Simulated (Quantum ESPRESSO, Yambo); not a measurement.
# Beyond one shot: CaCl2 (1T monolayer), part 2 of 2

How far does self-consistency move the gap of CaCl2 (1T monolayer)?

Quantum ESPRESSO 7.5 and Yambo 5.3.0; PBE and many-body steps on it, plane waves. Known limits of the many-body steps: not at the basis limit.

So far. Step 5 (evGW0, cycle 1): Against G0W0 in Yambo (6×6×1 mesh, 74 bands, screening to 74.8 eV, Godby-Needs plasmon pole), the gap moves by +0.382 eV. Step 6 (evGW0, cycle 2): Against the cycle before, the gap moves by +0.037 eV.

### Step 7. evGW0, cycle 3

Level of this step: evGW0 on PBE, plane waves, norm-conserving pseudopotentials (Yambo).

Contents of gw4.in:

```
HF_and_locXC
gw0
dyson
ppa
em1d
rim_cut
rim_w
RandQpts= 3000000
RandGvec= 100 RL
CUTGeo= "slab z"
RandGvecW= 9 RL
EXXRLvcs= 56 Ry
VXCRLvcs= 224 Ry
Chimod= "HARTREE"
% BndsRnXp
 1 | 74 |
%
NGsBlkXp= 5.5 Ry
% LongDrXp
 1 | 1 | 0 |
%
% GbndRnge
 1 | 74 |
%
DysSolver= "n"
ExtendOut
PPAPntXp= 27.21138 eV
% QPkrange
 1 | 7 | 7 | 17 |
%
GfnQPdb= "E < ./gw3_fix/ndb.QP"
```

Launch:

```console
OMP_NUM_THREADS=1 mpirun -n 4 yambo -F gw4.in -J gw4,gw1_W -C gw4 > gw4.log
```

Output:

```text
 Yambo, version 5.3.0

 [02] CORE Variables Setup
 =========================

  [... cell, symmetries and grids as in the set-up ...]

  [02.05] Energies & Occupations
  ==============================

  [X] === General ===
  [X] Electronic Temperature                        :  0.000000  0.000000 [eV K]
  [X] Bosonic    Temperature                        :  0.000000  0.000000 [eV K]
  [X] Finite Temperature mode                       : no
  [X] El. density                                   :  0.10829E+24 [cm-3]
[...]
Sx RL components                                 :  10639

  QP @ state[ 1 ] K range                          :   1   7
  QP @ state[ 1 ] b range                          :   7  17
  GF energies kind                                 : Perdew, Burke & Ernzerhof(X)+Perdew, Burke & Ernzerhof(C)+ E < ./gw1/ndb.QP + @E Fit+ E < ./gw2_fix/
  GF WF`s kind                                     : Perdew, Burke & Ernzerhof(X)+Perdew, Burke & Ernzerhof(C)
  Xs energies kind                                 : Perdew, Burke & Ernzerhof(X)+Perdew, Burke & Ernzerhof(C)
  Xs WF`s kind                                     : Perdew, Burke & Ernzerhof(X)+Perdew, Burke & Ernzerhof(C)

 [16] Game Over & Game summary
```

Numbers from this step:

```
quasiparticle gap on the mesh                         : 9.969 eV
gap of the density functional on the mesh             : 5.811 eV
k of the valence top                                  : 0, 0.1667, 0
k of the conduction bottom                            : 0, 0, 0
least direct quasiparticle gap on the computed points : 10.06 eV
```

Against the cycle before, the gap moves by +0.004 eV.

The program's own table gives 10.253 eV, which is too large where the input levels are shifted: this version takes Σc at the unshifted level E₀, yet steps from the shifted one. The value above is the Newton step from E₀, E₀ + Z(Σc + Σx − Vxc), rebuilt from the printed columns.

### Step 8. evGW, cycle 1

This step: evGW on PBE, plane waves, norm-conserving pseudopotentials.

gw5.in, as its differences from gw4.in of step 7:

```diff
@@ -30,2 +30,3 @@
 %
-GfnQPdb= "E < ./gw3_fix/ndb.QP"
+GfnQPdb= "E < ./gw1/ndb.QP"
+XfnQPdb= "E < ./gw1/ndb.QP"
```

Launch:

```console
OMP_NUM_THREADS=1 mpirun -n 4 yambo -F gw5.in -J gw5 -C gw5 > gw5.log
```

Output:

```text
 Yambo, version 5.3.0

 [02] CORE Variables Setup
 =========================

  [... cell, symmetries and grids as in the set-up ...]

  [02.05] Energies & Occupations
  ==============================

  [X] === General ===
  [X] Electronic Temperature                        :  0.000000  0.000000 [eV K]
  [X] Bosonic    Temperature                        :  0.000000  0.000000 [eV K]
  [X] Finite Temperature mode                       : no
  [X] El. density                                   :  0.10829E+24 [cm-3]
[...]
Sx RL components                                 :  10639

  QP @ state[ 1 ] K range                          :   1   7
  QP @ state[ 1 ] b range                          :   7  17
  GF energies kind                                 : Perdew, Burke & Ernzerhof(X)+Perdew, Burke & Ernzerhof(C)+ E < ./gw1/ndb.QP + @E Fit
  GF WF`s kind                                     : Perdew, Burke & Ernzerhof(X)+Perdew, Burke & Ernzerhof(C)
  Xs energies kind                                 : Perdew, Burke & Ernzerhof(X)+Perdew, Burke & Ernzerhof(C)
  Xs WF`s kind                                     : Perdew, Burke & Ernzerhof(X)+Perdew, Burke & Ernzerhof(C)

 [18] Game Over & Game summary
```

This step gave:

* quasiparticle gap on the mesh: 10.85 eV
* gap of the density functional on the mesh: 5.811 eV
* k of the valence top: 0, 0.1667, 0
* k of the conduction bottom: 0, 0, 0
* least direct quasiparticle gap on the computed points: 10.93 eV

Against G0W0 in Yambo (6×6×1 mesh, 74 bands, screening to 74.8 eV, Godby-Needs plasmon pole), the gap moves by +1.301 eV.

The program's own table gives 11.032 eV, which is too large where the input levels are shifted: this version takes Σc at the unshifted level E₀, yet steps from the shifted one. The value above is the Newton step from E₀, E₀ + Z(Σc + Σx − Vxc), rebuilt from the printed columns.

### Step 9. evGW, cycle 2

gw6.in, as its differences from gw5.in of step 8:

```diff
@@ -30,3 +30,3 @@
 %
-GfnQPdb= "E < ./gw1/ndb.QP"
-XfnQPdb= "E < ./gw1/ndb.QP"
+GfnQPdb= "E < ./gw5_fix/ndb.QP"
+XfnQPdb= "E < ./gw5_fix/ndb.QP"
```

Launch:

```console
OMP_NUM_THREADS=1 mpirun -n 4 yambo -F gw6.in -J gw6 -C gw6 > gw6.log
```

Output:

```text
 Yambo, version 5.3.0

 [02] CORE Variables Setup
 =========================

  [... cell, symmetries and grids as in the set-up ...]

  [02.05] Energies & Occupations
  ==============================

  [X] === General ===
  [X] Electronic Temperature                        :  0.000000  0.000000 [eV K]
  [X] Bosonic    Temperature                        :  0.000000  0.000000 [eV K]
  [X] Finite Temperature mode                       : no
  [X] El. density                                   :  0.10829E+24 [cm-3]
[...]
Sx RL components                                 :  10639

  QP @ state[ 1 ] K range                          :   1   7
  QP @ state[ 1 ] b range                          :   7  17
  GF energies kind                                 : Perdew, Burke & Ernzerhof(X)+Perdew, Burke & Ernzerhof(C)+ E < ./gw1/ndb.QP + @E Fit+ E < ./gw5_fix/
  GF WF`s kind                                     : Perdew, Burke & Ernzerhof(X)+Perdew, Burke & Ernzerhof(C)
  Xs energies kind                                 : Perdew, Burke & Ernzerhof(X)+Perdew, Burke & Ernzerhof(C)
  Xs WF`s kind                                     : Perdew, Burke & Ernzerhof(X)+Perdew, Burke & Ernzerhof(C)

 [18] Game Over & Game summary
```

This step gave:

```
quasiparticle gap on the mesh                         : 11.12 eV
gap of the density functional on the mesh             : 5.811 eV
k of the valence top                                  : 0, 0.1667, 0
k of the conduction bottom                            : 0, 0, 0
least direct quasiparticle gap on the computed points : 11.21 eV
```

Against the cycle before, the gap moves by +0.276 eV.

The program's own table gives 11.335 eV, which is too large where the input levels are shifted: this version takes Σc at the unshifted level E₀, yet steps from the shifted one. The value above is the Newton step from E₀, E₀ + Z(Σc + Σx − Vxc), rebuilt from the printed columns.

### Step 10. evGW, cycle 3

gw7.in, as its differences from gw6.in of step 9:

```diff
@@ -30,3 +30,3 @@
 %
-GfnQPdb= "E < ./gw5_fix/ndb.QP"
-XfnQPdb= "E < ./gw5_fix/ndb.QP"
+GfnQPdb= "E < ./gw6_fix/ndb.QP"
+XfnQPdb= "E < ./gw6_fix/ndb.QP"
```

Launch:

```console
OMP_NUM_THREADS=1 mpirun -n 4 yambo -F gw7.in -J gw7 -C gw7 > gw7.log
```

Output:

```text
 Yambo, version 5.3.0

 [02] CORE Variables Setup
 =========================

  [... cell, symmetries and grids as in the set-up ...]

  [02.05] Energies & Occupations
  ==============================

  [X] === General ===
  [X] Electronic Temperature                        :  0.000000  0.000000 [eV K]
  [X] Bosonic    Temperature                        :  0.000000  0.000000 [eV K]
  [X] Finite Temperature mode                       : no
  [X] El. density                                   :  0.10829E+24 [cm-3]
[...]
Sx RL components                                 :  10639

  QP @ state[ 1 ] K range                          :   1   7
  QP @ state[ 1 ] b range                          :   7  17
  GF energies kind                                 : Perdew, Burke & Ernzerhof(X)+Perdew, Burke & Ernzerhof(C)+ E < ./gw1/ndb.QP + @E Fit+ E < ./gw5_fix/
  GF WF`s kind                                     : Perdew, Burke & Ernzerhof(X)+Perdew, Burke & Ernzerhof(C)
  Xs energies kind                                 : Perdew, Burke & Ernzerhof(X)+Perdew, Burke & Ernzerhof(C)
  Xs WF`s kind                                     : Perdew, Burke & Ernzerhof(X)+Perdew, Burke & Ernzerhof(C)

 [18] Game Over & Game summary
```

Numbers from this step:

```
quasiparticle gap on the mesh                         : 11.17 eV
gap of the density functional on the mesh             : 5.811 eV
k of the valence top                                  : 0, 0.1667, 0
k of the conduction bottom                            : 0, 0, 0
least direct quasiparticle gap on the computed points : 11.26 eV
```

Against the cycle before, the gap moves by +0.049 eV.

The program's own table gives 11.389 eV, which is too large where the input levels are shifted: this version takes Σc at the unshifted level E₀, yet steps from the shifted one. The value above is the Newton step from E₀, E₀ + Z(Σc + Σx − Vxc), rebuilt from the printed columns.

### Step 11. evGW, cycle 4

gw8.in, as its differences from gw7.in of step 10:

```diff
@@ -30,3 +30,3 @@
 %
-GfnQPdb= "E < ./gw6_fix/ndb.QP"
-XfnQPdb= "E < ./gw6_fix/ndb.QP"
+GfnQPdb= "E < ./gw7_fix/ndb.QP"
+XfnQPdb= "E < ./gw7_fix/ndb.QP"
```

Launch:

```console
OMP_NUM_THREADS=1 mpirun -n 4 yambo -F gw8.in -J gw8 -C gw8 > gw8.log
```

Output:

```text
 Yambo, version 5.3.0

 [02] CORE Variables Setup
 =========================

  [... cell, symmetries and grids as in the set-up ...]

  [02.05] Energies & Occupations
  ==============================

  [X] === General ===
  [X] Electronic Temperature                        :  0.000000  0.000000 [eV K]
  [X] Bosonic    Temperature                        :  0.000000  0.000000 [eV K]
  [X] Finite Temperature mode                       : no
  [X] El. density                                   :  0.10829E+24 [cm-3]
[...]
Sx RL components                                 :  10639

  QP @ state[ 1 ] K range                          :   1   7
  QP @ state[ 1 ] b range                          :   7  17
  GF energies kind                                 : Perdew, Burke & Ernzerhof(X)+Perdew, Burke & Ernzerhof(C)+ E < ./gw1/ndb.QP + @E Fit+ E < ./gw5_fix/
  GF WF`s kind                                     : Perdew, Burke & Ernzerhof(X)+Perdew, Burke & Ernzerhof(C)
  Xs energies kind                                 : Perdew, Burke & Ernzerhof(X)+Perdew, Burke & Ernzerhof(C)
  Xs WF`s kind                                     : Perdew, Burke & Ernzerhof(X)+Perdew, Burke & Ernzerhof(C)

 [18] Game Over & Game summary
```

This step gave:

| Item | Value |
| --- | --- |
| quasiparticle gap on the mesh | 11.18 eV |
| gap of the density functional on the mesh | 5.811 eV |
| k of the valence top | 0, 0.1667, 0 |
| k of the conduction bottom | 0, 0, 0 |
| least direct quasiparticle gap on the computed points | 11.26 eV |

Against the cycle before, the gap moves by +0.008 eV.

The program's own table gives 11.398 eV, which is too large where the input levels are shifted: this version takes Σc at the unshifted level E₀, yet steps from the shifted one. The value above is the Newton step from E₀, E₀ + Z(Σc + Σx − Vxc), rebuilt from the printed columns.

### Step 12. The runs together

```csv
run,mesh,bands,screening cutoff (eV),DFT gap (eV),gap on the mesh (eV),direct (eV)
G0W0,6×6×1,74,74.8,5.811,9.547,9.642
"evGW0, cycle 1",6×6×1,74,74.8,5.811,9.929,10.019
"evGW0, cycle 2",6×6×1,74,74.8,5.811,9.965,10.055
"evGW0, cycle 3",6×6×1,74,74.8,5.811,9.969,10.059
"evGW, cycle 1",6×6×1,74,74.8,5.811,10.847,10.932
"evGW, cycle 2",6×6×1,74,74.8,5.811,11.124,11.207
"evGW, cycle 3",6×6×1,74,74.8,5.811,11.173,11.256
"evGW, cycle 4",6×6×1,74,74.8,5.811,11.181,11.264
```

### Step 13. Outcome

| Quantity | Value |
| --- | --- |
| G0W0 | 9.547 eV |
| evGW0, cycle 1 | 9.929 eV |
| evGW0, cycle 2 | 9.965 eV |
| evGW0, cycle 3 | 9.969 eV |
| evGW, cycle 1 | 10.847 eV |
| evGW, cycle 2 | 11.124 eV |
| evGW, cycle 3 | 11.173 eV |
| evGW, cycle 4 | 11.181 eV |
| known limits | not at the basis limit |

In words: evGW0 ends at 9.97 eV, +0.42 eV from G0W0, after 3 cycles; the last moved the gap by 0.004 eV. evGW ends at 11.18 eV, +1.63 eV from G0W0, after 4 cycles; the last moved the gap by 0.008 eV. Bands and cutoff are finite, so the gap is not at the basis limit. The miss can reach some tenths of an eV and take either sign; the mesh is an error of its own.

[Paths, hosts, dates, memory and timing lines, banners, echoed tables and standing remarks are left out of the program output.]

[Logs are printed without paths, hosts, clocks, repeated set-up lines and the standing remarks that a program may print on its own settings, such as how far it seeks lower states.]

[Runs of the session that timed out or met a known fault of the program may be left out.]

[Hosts, paths, dates, database ids (printed as entryN), source tags and the programs' standing remarks are cut or masked in the printed files.]
